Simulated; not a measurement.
## Amorphous Ga2O3: valence band and core levels

Aim: make a small model of amorphous Ga2O3 and see how disorder spreads its core levels and valence spectrum.

Calculated with an electronic-structure code; DFT, PBE, plane-wave PAW, default files, scalar-relativistic.

**1. Set-up**

The cell holds 40 atoms: 16 Ga and 24 O. Its edges and angles: a = 7.774 Å, b = 7.774 Å, c = 7.774 Å, α = 90.0°, β = 90.0°, γ = 90.0°. How the cell was made: glass; density 5.3 g/cm³; hottest run set to 3000 K; random start, relaxed, three short dynamics runs, relaxed.

**2. Relaxing the atoms**

Random starting positions are first pushed apart, with loose settings.

File input.yaml:

```yaml
crystal:
  lattice:
    - [7.7740536044, 0.0, 0.0]
    - [0.0, 7.7740536044, 0.0]
    - [0.0, 0.0, 7.7740536044]
  atoms:
    - { symbol: Ga, position: [0.6250954666, 0.897213801, 0.7756856902] }
    - { symbol: Ga, position: [0.22520719, 0.3001662849, 0.8735534454] }
    - { symbol: Ga, position: [0.0052653046, 0.8212284184, 0.7970694288] }
    - { symbol: Ga, position: [0.4679349528, 0.3030324268, 0.2784256121] }
    - { symbol: Ga, position: [0.2548695877, 0.4450763059, 0.504548259] }
    - { symbol: Ga, position: [0.6221792294, 0.9889601477, 0.2153086982] }
    - { symbol: Ga, position: [0.1602120339, 0.6125396043, 0.043942008] }
    - { symbol: Ga, position: [0.9171677732, 0.6292262545, 0.5141176466] }
    - { symbol: Ga, position: [0.5476351992, 0.3221633098, 0.7513249199] }
    - { symbol: Ga, position: [0.909179314, 0.1510622781, 0.9334193923] }
    - { symbol: Ga, position: [0.3460614391, 0.9481240614, 0.5733327176] }
    - { symbol: Ga, position: [0.7170859043, 0.6296221828, 0.9715607085] }
    - { symbol: Ga, position: [0.8401688172, 0.1124057415, 0.6037790253] }
    - { symbol: Ga, position: [0.0302888339, 0.0202155734, 0.252768678] }
    - { symbol: Ga, position: [0.8890728937, 0.3771387457, 0.266901142] }
    - { symbol: Ga, position: [0.2833314054, 0.9617092749, 0.0257912926] }
    - { symbol: O, position: [0.1837391183, 0.1650478394, 0.4743480252] }
    - { symbol: O, position: [0.2696402227, 0.7924406058, 0.1840672215] }
    - { symbol: O, position: [0.6171288331, 0.4063122699, 0.4175955692] }
    - { symbol: O, position: [0.6633085285, 0.6003476824, 0.7722059086] }
    - { symbol: O, position: [0.8309472126, 0.9150947467, 0.9898092514] }
    - { symbol: O, position: [0.7241263048, 0.6939210762, 0.4210511412] }
    - { symbol: O, position: [0.853492915, 0.4032533947, 0.0032767419] }
    - { symbol: O, position: [0.7869673621, 0.2454758512, 0.1424802058] }
    - { symbol: O, position: [0.7994915983, 0.68632865, 0.2124152008] }
    - { symbol: O, position: [0.702405878, 0.1295532466, 0.8150358692] }
    - { symbol: O, position: [0.5500785456, 0.846621614, 0.0843985119] }
    - { symbol: O, position: [0.8623562657, 0.2929399025, 0.7577306032] }
    - { symbol: O, position: [0.2880065728, 0.3054911116, 0.0770172667] }
    - { symbol: O, position: [0.5722482908, 0.5067256648, 0.0751085387] }
    - { symbol: O, position: [0.1248743824, 0.8847794579, 0.4741520378] }
    - { symbol: O, position: [0.3198906623, 0.0417220586, 0.3922008341] }
    - { symbol: O, position: [0.3236288616, 0.571122857, 0.7522445136] }
    - { symbol: O, position: [0.5892848554, 0.8027783742, 0.5504706805] }
    - { symbol: O, position: [0.1350876935, 0.5449458616, 0.7336871328] }
    - { symbol: O, position: [0.1012928424, 0.2495194621, 0.1736811883] }
    - { symbol: O, position: [0.9820931183, 0.7507221465, 0.1163443715] }
    - { symbol: O, position: [0.4557505957, 0.6617555983, 0.5078695682] }
    - { symbol: O, position: [0.7551807041, 0.2558381601, 0.4045484334] }
    - { symbol: O, position: [0.4328039319, 0.1398176464, 0.0610371475] }
kpoints:
  mp_grid: { grid: [1, 1, 1] }
scf:
  occupations: { method: fermi_dirac, width: 0.1 }
  n_extra_bands: 26
hamiltonian:
  xc: pbe
  pseudopotentials: { kind: paw }
output:
  forces: true
basis:
  ecutwfc: 320
relax:
  f_tol: 0.2
  max_steps: 25
```

Command:

```
$ dft run input.yaml --threads 8 --pin off --max-ram 40960MiB --backend cuda --events-out ev --progress --plain --runs-dir out
```

Numbers of over 12 decimals in the logs are rounded to 6 here.

The program printed:

```text
Warning: basis.ecutwfc = 320 eV is below the records' recommended 420 eV, and the density's cutoff is lower with it unless basis.ecutrho_ratio is high enough to keep the records' density cutoff: compare with a run at a higher cutoff
The last accepted step is kept in <dir> (removed where the run ends without a failure and the disk answers)
scf.n_extra_bands = 26 over 176 filled bands (N_el = 352.0): the run solves 202 bands
Engine: dft, aarch64-unknown-linux-gnu
Pseudopotentials: kind: paw
Pseudopotential: Ga, paw, valence charge 13, recommended cutoff 420 eV (normal), Ga.paw
Pseudopotential: O, paw, valence charge 6, recommended cutoff 420 eV (normal), O.paw
Functional definition: PBE
  parameter kappa = 0.804
  parameter beta = 0.066725
  exchange = pbe_x(kappa = kappa, mu = beta*pi^2/3)
  correlation = pbe_c(beta = beta)
[...]
Crystal: 40 atoms, lattice volume = 469.832 Å³
Basis set: ecut = 320 eV, 6043 PW (Γ), exchange–correlation on 96×96×96 points (8 copies of the dense FFT grid, shifted against one another)
Bands: 202, of which v1, the nominal top of the filled ones, is band 176 counted from 1 (175 counted from 0)
Symmetry: 1 space group operations
Space group: P1 (ITA 1), of the structure as read, at distance tolerance 7.8e-5 Å
k-points: 1
Non-local potential: Ga, projectors of the file, l = 0: 2, l = 1: 2, l = 2: 3, l = 3: 1
Non-local potential: O, projectors of the file, l = 0: 2, l = 1: 2, l = 2: 1
PAW form: soft (Blöchl's): semilocal exchange-correlation on the pseudo side does not see the compensation charge
PAW one-centre angular grid: Ga, 590 points (default); XC on 64 Gauss nodes
PAW one-centre angular grid: O, 110 points (default); XC on 64 Gauss nodes
Initial density: superposition of atomic densities (neutral atoms: chi_scale 0, normalization atom), corrected by the library's trained network
Initial wavefunctions: pseudopotential atomic-orbital guess
[...]
Functional: x = pbe(κ = 0.804, μ = 0.219515), c = pbe(β = 0.066725)
SCF iter   1: F=—  HF=-74072.946704 eV  |F-HF|=—  |Δ(HF+E_count)|=         —  Δρ=2.07e-2  dr2=1.76e0  ethr=1.77e-3  ⟨swp⟩=5.0  Hψ=664  notcnv=0  defer=4
preconditioner: auto → LDOS  [metal: Δε(μ)=0.153 eV  Ē_g=13.450 eV  σ=0.100 eV  W_gap=0.36  n_scr=146 (ndim 8)  ℏωp=32.1 eV  f_vac=0.024  D(μ)=18.43/eV (n_scr^D=146)  β→1.0]
SCF iter   2: F=—  HF=-74072.813313 eV  |F-HF|=—  |Δ(HF+E_count)|=   1.33e-1  Δρ=9.33e-3  dr2=2.95e-1  ethr=5.01e-4  ⟨swp⟩=3.0  Hψ=433  notcnv=0  defer=4
[...]
SCF iter   8: F=-74072.744352 eV  HF=-74072.744380 eV  |F-HF|=2.79e-5  |Δ(HF+E_count)|=   7.27e-6  Δρ=7.31e-5  dr2=2.90e-5  ethr=2.84e-8  ⟨swp⟩=2.0  Hψ=692  notcnv=0
SCF 1 converged in 8 iterations: F = -74072.744352 eV  dr2 = 2.90e-5
[...]
relax step   1: F+E_penalty+E_count = -74072.74435236 eV  Δ(F+E_penalty+E_count) = +0.000e0 eV  max|allowed force component| = 8.610e0 eV/Å  Δτ_max = 0.0000 Å  (8 SCF iters, dr2 threshold 1.00e-4 eV, accepted)
[...]
relax step   2: F+E_penalty+E_count = -74083.66313802 eV  Δ(F+E_penalty+E_count) = -1.092e1 eV  max|allowed force component| = 4.922e0 eV/Å  Δτ_max = 0.1947 Å  (7 SCF iters, dr2 threshold 1.00e-4 eV, accepted)
[...]
relax step   6: F+E_penalty+E_count = -74106.98316849 eV  Δ(F+E_penalty+E_count) = -3.129e0 eV  max|allowed force component| = 1.994e0 eV/Å  Δτ_max = 0.1948 Å  (8 SCF iters, dr2 threshold 1.00e-4 eV, accepted)
[...]
relax step  16: F+E_penalty+E_count = -74125.06613935 eV  Δ(F+E_penalty+E_count) = -9.710e-1 eV  max|allowed force component| = 8.145e-1 eV/Å  Δτ_max = 0.2000 Å  (7 SCF iters, dr2 threshold 1.00e-4 eV, accepted)
[...]
relax step  25: F+E_penalty+E_count = -74129.58504775 eV  Δ(F+E_penalty+E_count) = -2.474e-1 eV  max|allowed force component| = 3.448e-1 eV/Å  Δτ_max = 0.2000 Å  (11 SCF iters, accepted)
Step failed. What follows is not a result of the run: it is the report of the last solve that finished, which converged after 11 SCF iterations.
Free energy (F): -74129.585048 eV
Harris-Foulkes:  -74129.585048 eV  (|F-HF|=2.02e-8)
Internal energy: -74129.582225 eV  (E = F + TS)
E sigma→0 (E₀):  -74129.583636 eV
Entropy (-TS):   -0.002823 eV (-0.071 meV/atom)
Fermi energy:    9.129547 eV
--- Per-component energies (eV) ---
  E_band       = -902.015798
  E_kinetic    = 6091.321446
  E_local      = -39363.417993  (includes V_loc(G=0)·N_el)
  E_nonlocal   = 8014.519370
  E_hartree    = 17573.738107
  E_xc         = -2864.582569
  E_vxc        = -3175.695280  (∫ρ·V_xc dr)
  E_paw        = -35708.462001  (= ΣΔE_a)
  E_vpaw       = -7616.368336  (= ΣTr[D̂ρ^β])
  E_aug_tail   = 0.156135  (compensation charges beyond the density's cutoff)
  E_ewald      = -27872.854720
  E_smearing   = -0.002823  (= −TS)
  E_closure    = -0.000000  (closes the sum)
  Σ components = -74129.585048   (vs F -74129.585048, Δ=0.00e0)
--- Forces (eV/Å), atoms counted from 1 ---
  atom   1  Ga     0.06113098     0.02576715     0.14994214
  atom   2  Ga     0.03740246    -0.04765860    -0.25803814
  atom   3  Ga     0.06008702     0.14056187    -0.23206981
  atom   4  Ga    -0.10590125     0.18318496    -0.06032442
  atom   5  Ga    -0.14308388    -0.02041211    -0.08460922
  atom   6  Ga     0.06832340    -0.07244843     0.04669524
  atom   7  Ga    -0.06134298     0.09240218    -0.01623384
  atom   8  Ga     0.13503327     0.03643029    -0.05717374
[...]
atom  37  O      0.14700572     0.27766216     0.34477073
  atom  38  O      0.00796242    -0.12558869    -0.03098670
  atom  39  O      0.01000492    -0.18277671    -0.08804719
  atom  40  O      0.20566382    -0.01914067     0.22250114
  max |Σ_I F_I| component: 1.92e-4 eV/Å
End of that report.
this run last wrote the structure of step 25 to <dir>
Error: geometry relaxation did not converge after 25 steps: max|allowed force component| = 3.45e-1 eV/Å (threshold 2.0e-1). Raise `relax.max_steps` over both its present limit and 25, loosen `relax.f_tol`, or start from a geometry closer to equilibrium. Where this run's directory can be resumed (`checkpoint.write`), a resume goes on for up to `relax.max_steps` more
```

It took 8 s on 1 × NVIDIA GB200 with 8 threads of Arm Neoverse V2, shared host; peak memory 1 GiB.

The run stopped before the relaxation met all its tests.

The program's message: “Error: geometry relaxation did not converge after 25 steps: max|allowed force component| = 3.45e-1 eV/Å (threshold 2.0e-1). Raise `relax.max_steps` over both its present limit and 25, loosen `relax.f_ …”

[end of part 1 of 7]

[Logs are printed without paths, hosts, clocks, repeated set-up lines and the standing remarks that a program may print on its own settings, such as how far it seeks lower states.]

[Hosts, paths, dates, database ids (printed as entryN), source tags and the programs' standing remarks are cut or masked in the printed files.]

[Maps of the electrostatic potential energy from the program leave out the sawtooth potential of an applied field or a dipole correction, so their vacuum need not be flat; work functions include it.]
